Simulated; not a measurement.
# From PBEsol to G0W0: WTe2/WTe2/WTe2 (multilayer of trigonal-prismatic sheets), part 3 of 3

Wanted: the gap of WTe2/WTe2/WTe2 (multilayer of trigonal-prismatic sheets) with a many-body correction, and the time that it takes.

PBEsol, then G0W0 on it, plane waves, PAW. Known limits of the many-body steps: finite bands, screening cutoff and k mesh; no spin-orbit coupling in G0W0; screening cutoff under 40 eV in some runs.

So far. Step 2 (Bands along the symmetry lines): Over mesh and path the gap is 0.724 eV, from k = Γ to k = (0.200, 0.200, 0.000). The least direct gap found is 1.190 eV, at k = (0.333, 0.333, 0.000). On the 6×6×1 mesh alone the same run gives 0.822 eV, so that mesh misses an edge of PBEsol: 0.822 − 0.724 = +0.098 eV. The program's warnings for this run: xc potential rough in thin density.

## Step 4: Spin-orbit coupling

This run has two-component orbitals with spin-orbit coupling.

This step: DFT, PBEsol with spin-orbit coupling, plane waves, PAW.

The input, input.yaml:

```yaml
crystal:
  lattice:
    - [3.4405640781, 0.0, 0.0]
    - [-1.720282039, 2.979615895, 0.0]
    - [0.0, 0.0, 57.3]
  atoms:
    - { symbol: W, position: [0.3333333333, 0.6666666667, 0.3832128411] }
    - { symbol: Te, position: [0.6666666667, 0.3333333333, 0.4151189316] }
    - { symbol: Te, position: [0.6666666667, 0.3333333333, 0.3513639983] }
    - { symbol: W, position: [0.6666666667, 0.3333333333, 0.5] }
    - { symbol: Te, position: [0.3333333333, 0.6666666667, 0.5318395953] }
    - { symbol: Te, position: [0.3333333333, 0.6666666667, 0.4681604047] }
    - { symbol: W, position: [0.3333333333, 0.6666666667, 0.6167871589] }
    - { symbol: Te, position: [0.6666666667, 0.3333333333, 0.6486360017] }
    - { symbol: Te, position: [0.6666666667, 0.3333333333, 0.5848810684] }
  periodic: [true, true, false]
kpoints:
  mp_grid: { grid: [6, 6, 1] }
  band_path:
    path:
      - [0.0, 0.0, 0.0]
      - [0.5, 0.0, 0.0]
      - [0.3333333333, 0.3333333333, 0.0]
      - [0.2, 0.2, 0.0]
    npoints: 1
hamiltonian:
  xc: pbesol
scf:
  occupations: { method: fermi_dirac, width: 0.02 }
  n_extra_bands: 14
magnetization:
  noncollinear: true
  spin_orbit: true
output:
  eigenvalues: true
```

On the command line:

```bash
$ dft run input.yaml --threads 3 --pin off --max-ram 92160MiB --backend cuda --events-out ev --progress --plain --runs-dir out --devices 1 --max-vram 13GiB
```

Numbers of over 12 decimals in the logs are rounded to 6 here.

Output:

```text
[...]
GPUs: using 1 of 1 available (devices: 1).
[...]
non-collinear run that drives no moment, with spin-orbit: no starting moment large enough to seed its density (crystal.atoms[].spin), no starting occupations that ask for one, no magnetisation constraint and no magnetic field, so the semilocal B_xc is pinned to zero
[...]
GPU FFT provider: cuFFT
GPU libraries: cuBLAS 13.8.2, cuFFT 12.4.0, cuSOLVER 12.3.4
Crystal: 9 atoms, lattice volume = 587.414 Å³
Basis set: ecut = 420 eV, 11435 PW (Γ)
Bands: 152, of which v1, the nominal top of the filled ones, is band 138 counted from 1 (137 counted from 0)
Symmetry: 12 space group operations + 12 with time reversal
[...]
k-points: 7 of 36 (time reversal used)
Projection manifold: j_resolved (fully-relativistic pseudo-atomic orbitals)
[...]
GPU buffer pool allocated for 221184 grid points (all kernels)
[...]
SCF iter   1: F=—  HF=-72269.101161 eV  |F-HF|=—  |Δ(HF+E_count)|=         —  Δρ=1.88e-2  dr2=8.77e0  dr2_m=0.00e0 (ungated)  ethr=3.10e-3  |M|=0.00e0 ∫|m|=0.00e0 μB  |m|>n=0.0e0 m-floor=0.0e0 τ_xc=0.0e0  β_m=0.30  ⟨swp⟩=11.1  Hψ=6928  notcnv=0
[...]
spin=Noncollinear: Resta preconditioning applied to the charge; magnetization (m_x, m_y, m_z) channels mix plain (no charge-response kernel on spin).
SCF iter   2: F=—  HF=-72267.960589 eV  |F-HF|=—  |Δ(HF+E_count)|=    1.14e0  Δρ=1.26e-2  dr2=1.37e0  dr2_m=0.00e0 (ungated)  ethr=3.10e-3  |M|=0.00e0 ∫|m|=0.00e0 μB  |m|>n=0.0e0 m-floor=0.0e0 τ_xc=0.0e0  β_m=0.38  ⟨swp⟩=3.4  Hψ=1631  notcnv=0  defer=49
[...]
SCF iter  13: F=-72267.594878 eV  HF=-72267.594878 eV  |F-HF|=4.71e-9  |Δ(HF+E_count)|=   1.09e-8  Δρ=7.84e-7  dr2=1.12e-8  dr2_m=0.00e0 (ungated)  ethr=7.25e-11  |M|=0.00e0 ∫|m|=0.00e0 μB  |m|>n=0.0e0 m-floor=0.0e0 τ_xc=0.0e0  ⟨swp⟩=3.3  Hψ=2187  notcnv=0
SCF 1 converged in 13 iterations: F = -72267.594878 eV  dr2 = 1.12e-8
[...]
concurrent solve slots: 2 of 3 are kept, ahead of what memory takes: no pass of the eigensolver takes more rounds on 2
[...]
SCF converged after 13 iterations
Magnetization: |M| = 0.0000 μB,  M = (+0.0000, +0.0000, +0.0000) μB
Absolute magnetization: 0.0000 μB (∫|m|)
  site 0: m = (+0.0000, +0.0000, +0.0000) μB, |m| = 0.0000 μB  (R = 1.11 Å)
  site 1: m = (+0.0000, +0.0000, +0.0000) μB, |m| = 0.0000 μB  (R = 1.11 Å)
  site 2: m = (+0.0000, +0.0000, +0.0000) μB, |m| = 0.0000 μB  (R = 1.11 Å)
  site 3: m = (+0.0000, +0.0000, +0.0000) μB, |m| = 0.0000 μB  (R = 1.11 Å)
  site 4: m = (+0.0000, +0.0000, +0.0000) μB, |m| = 0.0000 μB  (R = 1.11 Å)
  site 5: m = (+0.0000, +0.0000, +0.0000) μB, |m| = 0.0000 μB  (R = 1.11 Å)
  site 6: m = (+0.0000, +0.0000, +0.0000) μB, |m| = 0.0000 μB  (R = 1.11 Å)
  site 7: m = (+0.0000, +0.0000, +0.0000) μB, |m| = 0.0000 μB  (R = 1.11 Å)
  site 8: m = (+0.0000, +0.0000, +0.0000) μB, |m| = 0.0000 μB  (R = 1.11 Å)
Free energy (F): -72267.594878 eV
[...]
Internal energy: -72267.594878 eV  (E = F + TS)
E sigma→0 (E₀):  -72267.594878 eV
Fermi energy:    -4.037151 eV
[...]
--- Band table (eV; the first three rows and the last of 7) ---
  k-point 0: bands = [... 134 lower, -4.5403, -4.5403, -4.3911, -4.3911, -1.7898 (-1.7898°), -1.7898 (-1.7898°), -1.7182 (-1.7182°), -1.7182 (-1.7182°), ... 10 higher]
  k-point 1: bands = [... 134 lower, -4.9762, -4.9762, -4.9255, -4.9255, -2.5915, -2.5915, -2.4656, -2.4656, ... 10 higher]
  k-point 2: bands = [... 134 lower, -5.2361, -5.2361, -5.1472, -5.1472, -3.1718, -3.1718, -2.9784, -2.9784, ... 10 higher]
  k-point 6: bands = [... 134 lower, -4.9668, -4.5430, -4.4805, -4.4117, -3.5349, -3.5160, -3.3960, -3.3141, ... 10 higher]
  ° read free of the cell's end (the report's vacuum.weakly_bound_levels)
```

Elapsed: 16 s, on 1 × NVIDIA H100 80GB HBM3 (shared by 6 runs) with 3 threads of AMD EPYC 7R13 (Zen 3), shared host; peak memory 1.3 GiB; 12 s of CPU time.

Numbers from this step:

* gap: 0.6055 eV
* valence top at: Γ
* conduction bottom at: k = (0.200, 0.200, 0.000)
* least direct gap: 0.8768 eV
* cell height: 57.3 Å
* thickness between outer atoms: 17.03 Å
* ionisation potential (top face): 4.391 eV
* electron affinity (top face): 3.786 eV

Over mesh and listed points the gap is 0.606 eV, from k = Γ to k = (0.200, 0.200, 0.000). The least direct gap found is 0.877 eV, at k = (0.333, 0.333, 0.000). On the 6×6×1 mesh alone the same run gives 0.731 eV, so that mesh misses an edge of PBEsol+SOC: 0.731 − 0.606 = +0.125 eV. PBEsol+SOC against PBEsol: 0.606 − 0.724 = −0.118 eV, with the same mesh, set of files (read in its fully relativistic form for the spin-orbit run) and cutoff, and both edges at the same k points. The spin-orbit run sees mesh and listed points alone, so its gap is an upper bound: the coupling can move an edge off these points, the more so as this crystal has no centre of inversion, and the change over the zone, its sign included where it is small, is not known.

## Step 5: The runs together

Each gap is the least one over the points named; times are wall times on shared hosts, not benchmarks. A G0W0 time includes the run's own self-consistent start. Runs with listed points see these and the mesh alone, so an edge that moves elsewhere is missed. Rows marked * are further runs, not shown as steps, whose inputs differ from the G0W0 step on the same start in the columns given; solver thresholds can differ too.

```csv
level,mesh,"files, cutoff","bands summed, screening",points,gap (eV),valence top,conduction bottom,least direct gap (eV),time
PBEsol,6×6×1,"soft_2 PAW, 420 eV",-,mesh and path,0.724,Γ,"(0.200, 0.200, 0.000)",1.190,8.5 s
PBEsol+SOC,6×6×1,"soft_2 PAW, 420 eV",-,mesh and listed points,0.606,Γ,"(0.200, 0.200, 0.000)",0.877,16 s
G0W0@PBEsol*,9×9×1,"soft_2 PAW, 420 eV","381, 38 eV",10 of 12 irreducible mesh points,1.054,Γ,"(0.222, 0.222, 0.000)",1.418,2.2 min
G0W0@PBEsol,9×9×1,"soft_2 PAW, 420 eV","850, 70 eV",10 of 12 irreducible mesh points,1.119,Γ,"(0.222, 0.222, 0.000)",1.474,3.4 min
```

## Step 6: What came out

```yaml
pbesol_gap_over_mesh_and_path: 0.724 eV, from k = Γ to k = (0.200, 0.200, 0.000)
g0w0_pbesol_gap_over_10_of_12_irreducible_mesh_points: 1.119 eV, from k = Γ to k = (0.222, 0.222, 0.000)
pbesol_soc_gap_over_mesh_and_listed_points: 0.606 eV
gw_settings: 9×9×1 mesh, 781 empty bands, screening to 70 eV
known_limits: finite bands, screening cutoff and k mesh; no spin-orbit coupling in G0W0; screening cutoff under 40 eV in some runs
```

**Reading.** Over 10 of 12 irreducible mesh points the G0W0 gap is 1.119 eV, from k = Γ to k = (0.222, 0.222, 0.000). The PBEsol gap of this run on the mesh is 0.836 eV. The two states that bound the G0W0 gap lie that far apart at the start, so the correction of the gap is 1.119 − 0.836 = +0.283 eV. The valence state moves by −4.394 − (−4.518) = +0.124 eV and the conduction state by −3.275 − (−3.683) = +0.408 eV, on the run's own scale; with 381 bands the edge states move by +0.494 and +0.712 eV, so the split between the edges depends on the bands and cutoff. Over mesh and path, PBEsol puts the conduction bottom at k = (0.200, 0.200, 0.000), where no G0W0 correction was computed. The G0W0 gap over the whole zone is therefore not known from this run; at its settings it can only be equal to or under the 1.119 eV found, and no correction is carried over from another point. For the start itself the gap is 0.724 eV over mesh and path and 0.836 eV on the mesh of the G0W0 run, in runs that differ in mesh (6×6×1 and 9×9×1). From 381 bands and 38 eV to 850 bands and 70 eV the gap moves by 1.119 − 1.054 = +0.065 eV; bands and screening cutoff rise together, so their parts are not told apart. Two runs can't test a law of convergence, so the limit is not known. PBEsol+SOC against PBEsol: 0.606 − 0.724 = −0.118 eV, with the same mesh, set of files (read in its fully relativistic form for the spin-orbit run) and cutoff, and both edges at the same k points. The spin-orbit run sees mesh and listed points alone, so its gap is an upper bound: the coupling can move an edge off these points, the more so as this crystal has no centre of inversion, and the change over the zone, its sign included where it is small, is not known. What spin-orbit coupling does to the G0W0 levels was not computed, so no sum with the G0W0 gap is formed. For the G0W0 step: the program's warnings for this run: eigensolver not converged. The G0W0 runs are scalar-relativistic. No pair of G0W0 runs that differ in the mesh alone is shown (9×9×1 is a supercell whose nearest images lie 31 Å apart), so the error from the mesh is not known here. G0W0 is shown with one set of atomic data (soft_2 PAW), so the error from the files is not known here. A screening cutoff under 40 eV is crude: G0W0@PBEsol with 381 bands at 38 eV.

[Paths, hosts, dates, memory and timing lines, banners, echoed tables and standing remarks are left out of the program output.]

[Logs are printed without paths, hosts, clocks, repeated set-up lines and the standing remarks that a program may print on its own settings, such as how far it seeks lower states.]

[Runs of the session that timed out or met a known fault of the program may be left out.]

[Cells called generated may have been cut or substituted from an entry of the Crystallography Open Database or the Materials Project.]

[Hosts, paths, dates, database ids (printed as entryN), source tags and the programs' standing remarks are cut or masked in the printed files.]
